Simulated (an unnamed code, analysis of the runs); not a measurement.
# Scatterers in a linear C chain, part 3 of 6

Wanted: T(E), conductance and thermopower of the chain with each of a few defects.

unnamed code; DFT PBE, plane waves, PAW; relaxation of a chain's period (the session's first sound run).

So far, channels at the energy nearest the Fermi level, one spin: step 3 (the wire at its relaxed period) 2.

## Step 5: The open system, 17 atoms, spin none, defect C set into the chain

This step: DFT PBE, plane waves, PAW; transmission of a junction in a chain (unnamed code).

The cell is now read as a scatterer between two semi-infinite leads, named by two sites one period apart. The scattering states in its self-consistent potential are matched to the leads' states at each energy. One point across is taken, as for a wire in vacuum.

input.yaml reads:

```yaml
crystal:
  lattice:
    - [7.5, 0.0, 0.0]
    - [0.0, 7.5, 0.0]
    - [0.0, 0.0, 21.9946488107]
  atoms:
    - { symbol: C, position: [0.5, 0.5, 0.0] }
    - { symbol: C, position: [0.5, 0.5, 0.058310345] }
    - { symbol: C, position: [0.5, 0.5, 0.116620689] }
    - { symbol: C, position: [0.5, 0.5, 0.174931034] }
    - { symbol: C, position: [0.5, 0.5, 0.2341088763] }
    - { symbol: C, position: [0.5, 0.5, 0.2931479277] }
    - { symbol: C, position: [0.5, 0.5, 0.3522905721] }
    - { symbol: C, position: [0.5, 0.5, 0.4113399807] }
    - { symbol: C, position: [0.5, 0.5, 0.4704736981] }
    - { symbol: C, position: [0.5, 0.5, 0.588659941] }
    - { symbol: C, position: [0.5, 0.5, 0.6477095958] }
    - { symbol: C, position: [0.5, 0.5, 0.7068515641] }
    - { symbol: C, position: [0.5, 0.5, 0.7658900635] }
    - { symbol: C, position: [0.5, 0.5, 0.825068966] }
    - { symbol: C, position: [0.5, 0.5, 0.883379311] }
    - { symbol: C, position: [0.5, 0.5, 0.941689655] }
    - { symbol: C, position: [0.5, 0.5, 0.5295258852] }
kpoints:
  mp_grid: { grid: [1, 1, 6] }
scf:
  occupations: { method: fermi_dirac, width: 0.05 }
hamiltonian:
  xc: pbe
output:
  transmission:
    e_range: [-2, 2]
    de: 0.035
    kmesh: [1, 1]
    reduced_basis: true
    leads: [[15, 0]]
  dos: { projected: true, e_range: [-4, 3] }
  write_potential: true
  write_density: true
  volumetric_format: npy
  elf: true
```

The run is started by

```console
> dft run input.yaml --threads 4 --pin off --max-ram 8192MiB --backend cpu --events-out ev --progress --plain --runs-dir out
```

Numbers of over 12 decimals in the logs are rounded to 6 here.

Log:

```text
Warning: the atoms were moved onto the symmetric positions of the space group found under crystal.symmetry.tolerance 1.0e-5 (fractional; no operation is sought that the atoms, as they stand in a round, miss by more than twice it, and no atom is moved by as much as it), and the run uses the moved positions. Before a round's move an operation carried an atom to 1.84e-5 Å from where it should land, the largest such dist [...]
[...]
Crystal: 17 atoms, lattice volume = 1237.199 Å³
Basis set: ecut = 420 eV, 24209 PW (Γ)
Bands: 51, of which v1, the nominal top of the filled ones, is band 34 counted from 1 (33 counted from 0)
Symmetry: 16 space group operations
[...]
k-points: 4 of 6
[...]
SCF iter   1: F=—  HF=-4249.210002 eV  |F-HF|=—  |Δ(HF+E_count)|=         —  Δρ=2.94e-3  dr2=4.36e-2  ethr=1.77e-3  ⟨swp⟩=8.2  Hψ=931  notcnv=0  defer=36
[...]
SCF iter   6: F=-4249.228394 eV  HF=-4249.228394 eV  |F-HF|=8.19e-8  |Δ(HF+E_count)|=   2.97e-7  Δρ=1.95e-6  dr2=3.34e-8  ethr=1.47e-10  ⟨swp⟩=48.5  Hψ=1666  notcnv=0
SCF 1 converged in 6 iterations: F = -4249.228394 eV  dr2 = 3.34e-8
[...]
transmission: 28 of 168 steps passed
transmission: 56 of 168 steps passed
[...]
transmission: 168 of 168 steps passed
WARN: The output density's exchange-correlation potential varies sharply where the density is thin. Do not read a vacuum level from v_tot or v_xc, or from such a field of the output density. On a cell that repeats whose density bears no net charge and no dipole along the vacuum's axis use v_es (v_loc + v_h of the components); under efield.dipole_correction with no amplitude use v_es + v_field, which holds any externa [...]
SCF converged after 6 iterations
Free energy (F): -4249.228394 eV
[...]
Internal energy: -4249.216354 eV  (E = F + TS)
E sigma→0 (E₀):  -4249.222374 eV
Entropy (-TS):   -0.012040 eV (-0.708 meV/atom)
Fermi energy:    -3.846688 eV
[...]
--- Band table (eV) ---
  k-point 0: bands = [... 30 lower, -6.4364, -4.4432, -4.4432, -4.4220, -4.4220, -1.9261, -1.9261, -1.8988, ... 13 higher]
  k-point 1: bands = [... 30 lower, -6.1426, -4.8044, -4.8044, -4.0466, -4.0466, -2.3655, -2.3655, -1.4474, ... 13 higher]
  k-point 2: bands = [... 30 lower, -5.8307, -5.1611, -5.1611, -3.6468, -3.6468, -2.8055, -2.8055, -0.9716, ... 13 higher]
  k-point 3: bands = [... 30 lower, -5.5143, -5.4924, -5.4924, -3.2443, -3.2443, -3.2213, -3.2213, -0.4890, ... 13 higher]
--- Transmission ---
  basis      : 497 plane waves across, 28 finite elements along
  points     : 1, standing for a mesh of 1 x 1
[...]
crystal 0  : C1, at the sites [15, 0], period 1.2825 Å, over 8.98 Å; its Hamiltonian steps by up to 3.3 meV
[...]
filled         : 2.0 meV under the level at which it is neutral
    channels       : 2.000000e0 a spin
[...]
junction   : crystal 0 to crystal 0, 0.11 to 20.82 Å
    transmission   : 1.995831e0 a spin
    error estimate : 1.248663e-4 a spin from the reduction of the transverse basis, at the most 1.435725e-4 at -1.965000 eV
    conductance    : 2.7492e14 S/m² at 300 K (2.7492e14 on every other energy)
    error estimate : 0.0 % from the energy spacing and 0.0 % from band edges of the leads and from resonances (wavevectors taken as independent; lower de), 0.0 % from the reduction of the transverse basis, 0.0 % from the steps of its leads' Hamiltonians or their offsets (lay more layers), 0.0 % from the distance to neutral
    resistance     : 7.5438e-6 Ω µm² beyond half of each lead's own
```

The job ended after 19 s (4 threads of Arm Neoverse V1, shared host; peak memory 1.7 GiB; 63 s of CPU time).

This step gave:

* energy at zero smearing: -4249.2224 eV
* transmission at the energy nearest the Fermi level, one spin: 1.996
* step of the lead's Hamiltonian: 3.3 meV
* conductance of the junction: 1.996 G₀

Transmission, one spin against energy, zero at the Fermi level:

```
energy (eV)  transmission, one spin
     -2.000                    2.00
     -1.790                    2.00
     -1.615                    2.00
     -1.405                    2.00
     -1.195                    2.00
     -0.985                    2.00
     -0.810                    2.00
     -0.600                    2.00
     -0.390                    2.00
     -0.215                    2.00
     -0.005                    2.00
      0.205                    2.00
      0.415                    2.00
      0.590                    2.00
      0.800                    2.00
      1.010                    2.00
      1.150                       2
      1.185                    2.00
      1.395                    2.00
      1.605                    2.00
      1.815                    2.00
```

The open channels of the lead, one spin stays at 2 for energy from -2 to 1.99 eV.

Projected DOS an atom over height of the atomic layer and energy from the Fermi level.  broadened by a Gaussian of 0.15 eV, since few k-points sample the long cell.

Ten even steps from '0' (0.122 states/eV) to '9' (0.482 states/eV), each cell a mean:
```
11111121111211111
11112121111212111
30303021111203030
11111111111111111
03030212112120303
12121212222121212
12121212222121212
03031312222131303
21212122222212121
31313132222313131
22223232222323222
13224141331414223
23223232332323223
41332414224142331
33333434334343333
33334334334334333
43344444444444433
44444444444444444
54455455445545544
54455555555555544
55556755775576555
86469845995489646
```
Columns: height of the atomic layer (Å) from 1.7e-16 to 20.7; rows upwards: energy from the Fermi level (eV) from -3.98 to 1.47.

Valence density in the ca plane at fractional y = 0.500, with atoms of C within 0.2 Å of it. It is the smooth field of the valence electrons, not physical close to the nuclei.

Ten even steps from '0' (0.0 e/Å³) to '9' (2.3 e/Å³), each cell a mean:
```
00000000000000000000000000000000000000000000
00000000000000000000000000000000000000000000
00000000000000000000000000000000000000000000
00000000000000000000000000000000000000000000
00000000000000000000000000000000000000000000
00000000000000000000000000000000000000000000
00000000000000000000000000000000000000000000
11111111111111111111111111111111111111111111
55555555555555555555555555555555555555555555
98899799889979988998998899889989989998998999
77777777777777777777777777777777777877887787
33333333333333333333333333333333333333333333
00000000000000000000000000000000000000000000
00000000000000000000000000000000000000000000
00000000000000000000000000000000000000000000
00000000000000000000000000000000000000000000
00000000000000000000000000000000000000000000
00000000000000000000000000000000000000000000
00000000000000000000000000000000000000000000
00000000000000000000000000000000000000000000
```
Columns run along c (16.0 Å, from fractional 0.27 to 1.00 of the cell), rows up along a (7.5 Å). Atoms in or near the plane, at fractional coordinates: C at (0.29, 0.50), C at (0.35, 0.50), C at (0.41, 0.50), C at (0.47, 0.50), C at (0.59, 0.50), C at (0.65, 0.50), C at (0.71, 0.50), C at (0.77, 0.50), C at (0.83, 0.50), C at (0.88, 0.50), C at (0.94, 0.50), C at (0.53, 0.50).

ELF in the ca plane at fractional y = 0.500, with atoms of C within 0.2 Å of it. It is the smooth field of the valence electrons, not physical close to the nuclei.

Values, 11 rows by 16 columns, each cell a mean:
```
0.00 0.00 0.00 0.00 0.00 0.00 0.00 0.00 0.00 0.00 0.00 0.00 0.00 0.00 0.00 0.00
0.00 0.00 0.00 0.00 0.00 0.00 0.00 0.00 0.00 0.00 0.00 0.00 0.00 0.00 0.00 0.00
0.08 0.08 0.08 0.08 0.08 0.08 0.08 0.08 0.08 0.08 0.08 0.08 0.08 0.07 0.07 0.07
0.43 0.43 0.43 0.43 0.43 0.43 0.43 0.43 0.43 0.43 0.43 0.43 0.43 0.42 0.42 0.43
0.67 0.73 0.72 0.67 0.66 0.70 0.73 0.69 0.66 0.67 0.72 0.72 0.67 0.66 0.69 0.73
0.48 0.63 0.61 0.47 0.45 0.56 0.64 0.54 0.45 0.49 0.62 0.61 0.48 0.45 0.53 0.64
0.68 0.70 0.70 0.67 0.67 0.69 0.70 0.69 0.67 0.68 0.70 0.70 0.68 0.67 0.68 0.70
0.29 0.29 0.30 0.29 0.29 0.30 0.29 0.29 0.29 0.29 0.30 0.29 0.29 0.29 0.29 0.29
0.04 0.04 0.04 0.04 0.04 0.04 0.04 0.04 0.04 0.04 0.04 0.04 0.04 0.04 0.04 0.04
0.00 0.00 0.00 0.00 0.00 0.00 0.00 0.00 0.00 0.00 0.00 0.00 0.00 0.00 0.00 0.00
0.00 0.00 0.00 0.00 0.00 0.00 0.00 0.00 0.00 0.00 0.00 0.00 0.00 0.00 0.00 0.00
```
Columns run along c (16.0 Å, from fractional 0.27 to 1.00 of the cell), rows up along a (7.5 Å). Atoms in or near the plane, at fractional coordinates: C at (0.29, 0.50), C at (0.35, 0.50), C at (0.41, 0.50), C at (0.47, 0.50), C at (0.59, 0.50), C at (0.65, 0.50), C at (0.71, 0.50), C at (0.77, 0.50), C at (0.83, 0.50), C at (0.88, 0.50), C at (0.94, 0.50), C at (0.53, 0.50).

Electrostatic potential energy in the ca plane at fractional y = 0.500, with atoms of C within 0.2 Å of it. With pseudopotentials it is smooth inside the atoms' cores, unlike the true potential.

Ten even steps from '0' (-69 eV) to '9' (1 eV), each cell a mean:
```
99999999999999999999999999999999999999999999
99999999999999999999999999999999999999999999
99999999999999999999999999999999999999999999
99999999999999999999999999999999999999999999
99999999999999999999999999999999999999999999
99999999999999999999999999999999999999999999
99999999999999999999999999999999999999999999
98898889889988988998898899889889988988998898
74465357436635743663574366347436634753663474
40032014003201400320140022004002300310220040
51153025114302511440252144125204411520441252
87788678778867877886787688678768877876887787
99999999999999999999999999999999999999999999
99999999999999999999999999999999999999999999
99999999999999999999999999999999999999999999
99999999999999999999999999999999999999999999
99999999999999999999999999999999999999999999
99999999999999999999999999999999999999999999
99999999999999999999999999999999999999999999
99999999999999999999999999999999999999999999
```
Columns run along c (16.0 Å, from fractional 0.27 to 1.00 of the cell; values clipped at the 3rd and 97th percentile), rows up along a (7.5 Å). Atoms in or near the plane, at fractional coordinates: C at (0.29, 0.50), C at (0.35, 0.50), C at (0.41, 0.50), C at (0.47, 0.50), C at (0.59, 0.50), C at (0.65, 0.50), C at (0.71, 0.50), C at (0.77, 0.50), C at (0.83, 0.50), C at (0.88, 0.50), C at (0.94, 0.50), C at (0.53, 0.50).

By hand: the program gives 2.7492 × 10^14 S/m² over the cell's cross-section of 56.25 Å² = 5.625 × 10^-19 m², so one cell conducts 1.546 × 10^-4 S. Divided by G0 = 2e²/h = 7.748 × 10^-5 S this is 2.00 G0, a resistance of 6.47 kΩ.

The conductance is 2.00 G₀, with 2 channels a spin open in the lead. The lead's Hamiltonian steps by 3.3 meV, which the program lets pass, though it counts in the error estimate.

## Step 6: Conductance and thermopower from T(E), 17 atoms

This step: Landauer integrals over the computed T(E), interpolated linearly between its energies (analysis of the runs above).

Conductance and thermopower are moments of T(E) over the thermal window; sliding the window along E stands for a gate that leaves T(E) rigid.

This step gave:

```
conductance at 300 K, interpolated from T(E) : 1.996 G₀
thermopower at 300 K                         : -6.68e-4 μV/K
Lorenz number over L0                        : 0.9994
```

T(E) held rigid; rough near sharp steps of T(E). The conductance at 300 K by shift of the leads' level:

```
shift of the leads' level (eV)  conductance at 300 K (G₀)
                         -1.65                       2.00
                         -1.55                       2.00
                         -1.40                       2.00
                         -1.30                       2.00
                         -1.20                       2.00
                         -1.10                       2.00
                         -0.95                       2.00
                         -0.85                       2.00
                         -0.75                       2.00
                         -0.65                       2.00
                         -0.50                       2.00
                         -0.40                       2.00
                         -0.30                       2.00
                         -0.15                       2.00
                         -0.05                       2.00
                          0.05                       2.00
                          0.15                       2.00
                          0.30                       2.00
                          0.40                       2.00
                          0.50                       2.00
                          0.65                       2.00
                          0.75                       2.00
                          0.85                       2.00
                          0.95                       2.00
                          1.10                       2.00
                          1.20                       2.00
                          1.30                       2.00
                          1.40                       2.00
                          1.55                       2.00
                          1.65                       2.00
```

T(E) held rigid; rough near sharp steps of T(E). Table of thermopower at 300 K by shift of the leads' level:

```
shift of the leads' level (eV)  thermopower at 300 K (μV/K)
                         -1.65                      -0.0116
                         -1.55                      -0.0166
                         -1.40                      -0.0184
                         -1.30                      -0.0161
                         -1.20                      -0.0114
                         -1.10                     -0.00500
                         -0.95                      0.00584
                         -0.85                       0.0126
                         -0.75                       0.0181
                         -0.65                       0.0219
                         -0.50                       0.0232
                         -0.40                       0.0213
                         -0.30                       0.0176
                         -0.15                      0.00914
                         -0.05                      0.00264
                          0.05                     -0.00388
                          0.15                     -0.00998
                          0.30                      -0.0170
                          0.40                      -0.0198
                          0.50                      -0.0211
                          0.65                      -0.0196
                          0.75                      -0.0169
                          0.85                      -0.0132
                          0.95                     -0.00860
                          1.10                     -0.00155
                          1.20                      0.00298
                          1.30                      0.00688
                          1.40                      0.00974
                          1.55                       0.0117
                          1.65                       0.0118
```

The two levels move by half the bias each and T(E) is held rigid. Table of current from the zero-bias T(E) by bias:

```
bias (V)  current from the zero-bias T(E) (μA)
   0.000                                     0
   0.100                                  15.5
   0.200                                  30.9
   0.300                                  46.4
   0.400                                  61.9
   0.500                                  77.3
   0.600                                  92.8
   0.700                                   108
   0.800                                   124
   0.900                                   139
   1.000                                   155
   1.100                                   170
   1.200                                   186
   1.300                                   201
   1.400                                   217
   1.500                                   232
   1.600                                   248
   1.700                                   263
   1.800                                   279
   1.900                                   294
   2.000                                   310
```

By hand, Mott's formula: S = −(π²k²T/3e) d ln T/dE, and π²k²T/3e = 7.33 μV/K × eV at 300 K. The computed T is 2.00 at -0.075 eV and 2.00 at +0.065 eV, so d ln T/dE ≈ 3.6e-5 per eV and S ≈ -2.6e-4 μV/K, against -6.7e-4 from the integrals.

The thermopower is -6.7e-4 μV/K. The Lorenz ratio is 1.00, where the Wiedemann-Franz law gives 1. Moving the level by up to 0.1 eV either way gives -0.0071 to 0.0060 μV/K.

(Part 3 of 6 ends here.)

[Logs are printed without paths, hosts, clocks, repeated set-up lines and the standing remarks that a program may print on its own settings, such as how far it seeks lower states.]

[Hosts, paths, dates, database ids (printed as entryN), source tags and the programs' standing remarks are cut or masked in the printed files.]
